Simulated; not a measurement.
# Band extrema and thermoelectric coefficients of Si3Ge5 (alloy, x = 0.625, one random ordering in a cell of 16 atoms, cell built by hand)

How do electrons and holes move in Si3Ge5 (alloy, x = 0.625, one random ordering in a cell of 16 atoms, cell built by hand)? Find the band edges, their curvature and the transport coefficients against doping.

Program: an electronic-structure code. Level of theory: DFT r2SCAN, scalar-relativistic, plane waves, PAW; PAW set soft_1. Results are calculated unless marked as measured.

The structure was built from a prototype and need not be the compound's stable phase.

## Step 1: Set-up

The cell holds 16 atoms: 10 Ge and 6 Si. Its edges and angles: a = 7.881 Å, b = 7.881 Å, c = 7.881 Å, α = 60.0°, β = 60.0°, γ = 60.0°.

As a file:

```cif
data_structure
_symmetry_space_group_name_H-M 'P 1'
_symmetry_Int_Tables_number 1
_cell_length_a 7.8812
_cell_length_b 7.8812
_cell_length_c 7.8812
_cell_angle_alpha 60.000
_cell_angle_beta 60.000
_cell_angle_gamma 60.000
_cell_volume 346.15
loop_
_atom_site_label
_atom_site_type_symbol
_atom_site_fract_x
_atom_site_fract_y
_atom_site_fract_z
_atom_site_occupancy
Ge1 Ge 0.00000 0.00000 0.00000 1
Ge2 Ge 0.50000 0.00000 0.50000 1
Si3 Si 0.50000 0.00000 0.00000 1
Ge4 Ge 0.00000 0.00000 0.50000 1
Ge5 Ge 0.50000 0.50000 0.00000 1
Si6 Si 0.00000 0.50000 0.50000 1
Ge7 Ge 0.00000 0.50000 0.00000 1
Si8 Si 0.50000 0.50000 0.50000 1
Si9 Si 0.62500 0.12500 0.12500 1
Ge10 Ge 0.12500 0.12500 0.62500 1
Ge11 Ge 0.12500 0.12500 0.12500 1
Si12 Si 0.62500 0.12500 0.62500 1
Ge13 Ge 0.12500 0.62500 0.12500 1
Si14 Si 0.62500 0.62500 0.62500 1
Ge15 Ge 0.62500 0.62500 0.12500 1
Ge16 Ge 0.12500 0.62500 0.62500 1
```

## Step 2: A first look on a coarse mesh

A cheap first run: it tells metal from semiconductor and sets the mesh and the occupations of what follows.

Input file input.yaml:

```yaml
crystal:
  lattice:
    - [7.881235, 0.0, 0.0]
    - [3.940618, 6.82535, 0.0]
    - [3.940618, 2.275117, 6.435002]
  atoms:
    - { symbol: Ge, position: [0.0, 0.0, 0.0] }
    - { symbol: Ge, position: [0.5, 0.0, 0.5] }
    - { symbol: Si, position: [0.5, 0.0, 0.0] }
    - { symbol: Ge, position: [0.0, 0.0, 0.5] }
    - { symbol: Ge, position: [0.5, 0.5, 0.0] }
    - { symbol: Si, position: [0.0, 0.5, 0.5] }
    - { symbol: Ge, position: [0.0, 0.5, 0.0] }
    - { symbol: Si, position: [0.5, 0.5, 0.5] }
    - { symbol: Si, position: [0.625, 0.125, 0.125] }
    - { symbol: Ge, position: [0.125, 0.125, 0.625] }
    - { symbol: Ge, position: [0.125, 0.125, 0.125] }
    - { symbol: Si, position: [0.625, 0.125, 0.625] }
    - { symbol: Ge, position: [0.125, 0.625, 0.125] }
    - { symbol: Si, position: [0.625, 0.625, 0.625] }
    - { symbol: Ge, position: [0.625, 0.625, 0.125] }
    - { symbol: Ge, position: [0.125, 0.625, 0.625] }
kpoints:
  mp_grid: { grid: [4, 4, 4] }
hamiltonian:
  xc: r2scan
  pseudopotentials: { kind: paw, paw: { folder: soft_1 } }
scf:
  occupations: { method: gaussian, width: 0.1 }
output:
  forces: true
  stress: true
  eigenvalues: true
```

Started as:

```sh
> dft run input.yaml --threads 4 --pin off --max-ram 10240MiB --backend cpu --events-out ev --progress --plain --runs-dir out
```

Numbers of over 12 decimals in the logs are rounded to 6 here.

What it wrote:

```text
Engine: dft, x86_64-unknown-linux-gnu
Pseudopotentials: kind: paw
Pseudopotential: Ge, paw, valence charge 14, recommended cutoff 500 eV (meta_gga), soft_1/Ge.paw
Pseudopotential: Si, paw, valence charge 4, recommended cutoff 500 eV (meta_gga), soft_1/Si.paw
Functional definition: r2SCAN
  parameter k0 = 0.174
  parameter k1 = 0.065
  parameter a1 = 4.9479
  exchange = r2scan_x(k0 = k0, k1 = k1, a1 = a1)
  correlation = r2scan_c
Crystal: 16 atoms, lattice volume = 346.153 Å³
Basis set: ecut = 500 eV, 8801 PW (Γ), exchange–correlation on 240×240×240 points (64 copies of the dense FFT grid, shifted against one another)
Bands: 99, of which v1, the nominal top of the filled ones, is band 82 counted from 1 (81 counted from 0)
Symmetry: 1 space group operations
Space group: P1 (ITA 1), of the structure as read, at distance tolerance 7.0e-5 Å
k-points: 36 of 64 (time reversal used)
Non-local potential: Ge, projectors of the file, l = 0: 2, l = 1: 2, l = 2: 3, l = 3: 1
Non-local potential: Si, projectors of the file, l = 0: 2, l = 1: 2, l = 2: 1
PAW form: soft (Blöchl's): semilocal exchange-correlation on the pseudo side does not see the compensation charge
PAW frozen core: Ge, regenerated for the run's functional (the file was generated under x = pbe(κ = 0.804, μ = 0.219515), c = pbe(β = 0.066725))
PAW frozen core: Si, regenerated for the run's functional (the file was generated under x = pbe(κ = 0.804, μ = 0.219515), c = pbe(β = 0.066725))
PAW one-centre angular grid: Ge, 590 points (default); XC on 160 Gauss nodes
PAW one-centre angular grid: Si, 302 points (default); XC on 160 Gauss nodes
Initial density: superposition of atomic densities (chi_scale 0.1, normalization cell, long waves kept (reshape's long-wave potential 0.03 eV rms))
Initial wavefunctions: pseudopotential atomic-orbital guess
Functional: x = r2scan, c = r2scan; τ floored in thin density (d = 2e-4 eV/Å³)
iter 1 solved again at ethr=2.83e-3 eV; its pass at ethr=3.10e-3 eV (dr2=4.64e0 eV) is discarded
SCF iter   1: F=—  HF=-46862.766936 eV  |F-HF|=—  |Δ(HF+E_count)|=         —  Δρ=4.10e-2  dr2=4.66e0  dr2_τ=5.98e-2  ethr=2.83e-3  ⟨swp⟩=1.1  Hψ=18483  notcnv=0
preconditioner: auto → Resta (q_TF=auto, 2.409 Å⁻¹)  ε∞=2.6  [insulator: Δε(μ)=0.606 eV  Ē_g=20.526 eV  σ=0.100 eV  W_gap=1.00  n_scr=64 (ndim 8)  ℏωp=25.6 eV  f_vac=0.000  D(μ)=0.00/eV (n_scr^D=0)  ε∞_Penn≈2.6]
SCF iter   2: F=—  HF=-46863.006260 eV  |F-HF|=—  |Δ(HF+E_count)|=   2.39e-1  Δρ=2.44e-2  dr2=1.65e0  dr2_τ=5.92e-3  ethr=2.83e-3  ⟨swp⟩=2.3  Hψ=4189  notcnv=0
SCF iter   3: F=—  HF=-46863.235504 eV  |F-HF|=—  |Δ(HF+E_count)|=   2.29e-1  Δρ=1.78e-3  dr2=1.58e-2  dr2_τ=2.90e-4  ethr=1.01e-3  ⟨swp⟩=3.6  Hψ=4900  notcnv=0  defer=3
SCF iter   4: F=—  HF=-46863.235660 eV  |F-HF|=—  |Δ(HF+E_count)|=   1.56e-4  Δρ=9.77e-4  dr2=2.60e-3  dr2_τ=2.87e-5  ethr=9.64e-6  ⟨swp⟩=2.0  Hψ=6678  notcnv=0  defer=3
SCF iter   5: F=—  HF=-46863.236765 eV  |F-HF|=—  |Δ(HF+E_count)|=   1.10e-3  Δρ=3.51e-4  dr2=4.27e-4  dr2_τ=7.31e-6  ethr=1.59e-6  ⟨swp⟩=2.0  Hψ=6373  notcnv=0  defer=3
SCF iter   6: F=—  HF=-46863.236938 eV  |F-HF|=—  |Δ(HF+E_count)|=   1.73e-4  Δρ=7.95e-5  dr2=4.63e-5  dr2_τ=5.80e-7  ethr=2.60e-7  ⟨swp⟩=2.0  Hψ=6373  notcnv=0  defer=3
SCF iter   7: F=—  HF=-46863.237062 eV  |F-HF|=—  |Δ(HF+E_count)|=   1.24e-4  Δρ=1.98e-5  dr2=1.27e-6  dr2_τ=2.81e-8  ethr=2.82e-8  ⟨swp⟩=2.0  Hψ=4317  notcnv=0  defer=3
SCF iter   8: F=—  HF=-46863.237063 eV  |F-HF|=—  |Δ(HF+E_count)|=   9.88e-7  Δρ=6.55e-6  dr2=1.25e-7  dr2_τ=2.38e-9  ethr=7.76e-10  ⟨swp⟩=2.0  Hψ=6373  notcnv=0  defer=3
SCF iter   9: F=-46863.237063 eV  HF=-46863.237063 eV  |F-HF|=3.10e-8  |Δ(HF+E_count)|=   1.58e-8  Δρ=2.36e-6  dr2=1.61e-8  dr2_τ=2.90e-10  ethr=6.10e-11  ⟨swp⟩=7.9  Hψ=13950  notcnv=0
SCF 1 converged in 9 iterations: F = -46863.237063 eV  dr2 = 1.61e-8
  greatest PAW one-centre occupation: 0.998 electrons in one spin orbital (limit 2), on the Ge atom at site 6 (counted from 0), in its partial waves of l = 2
SCF converged after 9 iterations
Free energy (F): -46863.237063 eV
Harris-Foulkes:  -46863.237063 eV  (|F-HF|=3.10e-8)
Internal energy: -46863.237063 eV  (E = F + TS)
E sigma→0 (E₀):  -46863.237063 eV
Entropy (-TS):   -0.000000 eV (-0.000 meV/atom)
Fermi energy:    7.955342 eV
--- Per-component energies (eV) ---
  E_band       = -1625.176385
  E_kinetic    = 1169.194525
  E_local      = -25692.070952  (includes V_loc(G=0)·N_el)
  E_nonlocal   = 2317.984340
  E_hartree    = 12282.440394
  E_xc         = -974.923301
  E_vxc        = -988.005216  (∫ρ·V_xc dr)
  E_paw        = -23376.255610  (= ΣΔE_a)
  E_vpaw       = -3044.652705  (= ΣTr[D̂ρ^β])
  E_aug_tail   = 0.000041  (compensation charges beyond the density's cutoff)
  E_vtau       = 47.487989  (kinetic-family band-sum trace: ∫τ·v_τ [+ j·A + Jᵃ·Aᵃ] dr)
  E_ewald      = -12578.290296
  E_core_change = -11.316205  (= ΣΔE_core)
  E_smearing   = -0.000000  (= −TS)
  E_closure    = -0.000000  (closes the sum)
  Σ components = -46863.237063   (vs F -46863.237063, Δ=0.00e0)
--- Forces (eV/Å), atoms counted from 1 ---
  atom   1  Ge    -0.35695660     0.20506220     0.14587611
  atom   2  Ge     0.34577867    -0.20053614    -0.15704031
  atom   3  Si     0.31941492     0.19543291    -0.25029880
  atom   4  Ge    -0.34473580     0.21029142     0.13704723
  atom   5  Ge    -0.01020925    -0.42022145    -0.28178240
  atom   6  Si    -0.31570772     0.17194919     0.12081234
  atom   7  Ge     0.00975671    -0.00595719     0.00753053
  atom   8  Si     0.31733834    -0.18367851     0.25892341
  atom   9  Si    -0.30758062    -0.18732770    -0.14380191
  atom  10  Ge    -0.01969139     0.42442053    -0.13756510
  atom  11  Ge     0.34513061    -0.18793053    -0.14546622
  atom  12  Si     0.01841177     0.36681958     0.25944570
  atom  13  Ge    -0.01990642     0.00146423     0.43843498
  atom  14  Si     0.01207330    -0.38323236    -0.25971857
  atom  15  Ge     0.02020442     0.39949880     0.28222107
  atom  16  Ge    -0.01331638    -0.40605608    -0.27461866
  max |Σ_I F_I| component: 4.56e-6 eV/Å
--- Stress (GPa, compression-positive) ---
        0.276033       0.019049       0.013518
        0.019049       0.256262       0.003617
        0.013518       0.003617       0.253346
  P = ⅓ Tr σ = 0.2619 GPa (2.619 kbar)
--- Band table (eV; the first three rows and the last of 36) ---
  k-point 0: bands = [... 78 lower, 6.2421, 7.5963, 7.6031, 7.6055, 8.2934, 8.3641, 8.4598, 8.4742, ... 13 higher]
  k-point 1: bands = [... 78 lower, 6.3169, 6.3206, 7.2644, 7.2672, 8.6414, 8.6723, 8.7087, 8.8128, ... 13 higher]
  k-point 2: bands = [... 78 lower, 6.6737, 6.6758, 6.7453, 6.7458, 9.0412, 9.1000, 9.1195, 9.2615, ... 13 higher]
  k-point 35: bands = [... 78 lower, 6.6912, 6.6955, 6.7263, 6.7274, 9.0650, 9.0756, 9.1662, 9.2158, ... 13 higher]
```

Elapsed: 1.8 min, on 4 threads of Intel Xeon at 2.50GHz (Skylake/Cascade Lake), shared host; peak memory 2.4 GiB.

This step gave:

```
free energy                         : -46863.2371 eV
pressure                            : 0.2619 GPa
energy per atom                     : -2928.9523 eV
volume per atom                     : 21.63 Å³/atom
VBM k                               : 0, 0, 0
CBM k                               : 0, 0, 0
gap on the ground-state mesh        : 0.6879 eV
direct gap on the ground-state mesh : 0.6879 eV
```

Force by atom:

```tsv
atom	x (eV/Å)	y (eV/Å)	z (eV/Å)	size
Ge1	-0.357	0.205	0.146	0.437
Ge2	0.346	-0.201	-0.157	0.429
Si3	0.319	0.195	-0.250	0.450
Ge4	-0.345	0.210	0.137	0.426
Ge5	-0.010	-0.420	-0.282	0.506
Si6	-0.316	0.172	0.121	0.379
Ge7	0.010	-0.006	0.008	0.014
Si8	0.317	-0.184	0.259	0.449
Si9	-0.308	-0.187	-0.144	0.388
Ge10	-0.020	0.424	-0.138	0.447
Ge11	0.345	-0.188	-0.145	0.419
Si12	0.018	0.367	0.259	0.450
Ge13	-0.020	0.001	0.438	0.439
Si14	0.012	-0.383	-0.260	0.463
Ge15	0.020	0.399	0.282	0.490
Ge16	-0.013	-0.406	-0.275	0.490
```

The cell starts near rest (0.3 GPa), and the mesh shows a gap of 0.69 eV.

[end of part 1 of 4]

[Launcher and loader lines and one remark on files are left out of these logs.]

[Logs are printed without paths, hosts, clocks, repeated set-up lines and the standing remarks that a program may print on its own settings, such as how far it seeks lower states.]

[Hosts, paths, dates, database ids (printed as entryN), source tags and the programs' standing remarks are cut or masked in the printed files.]
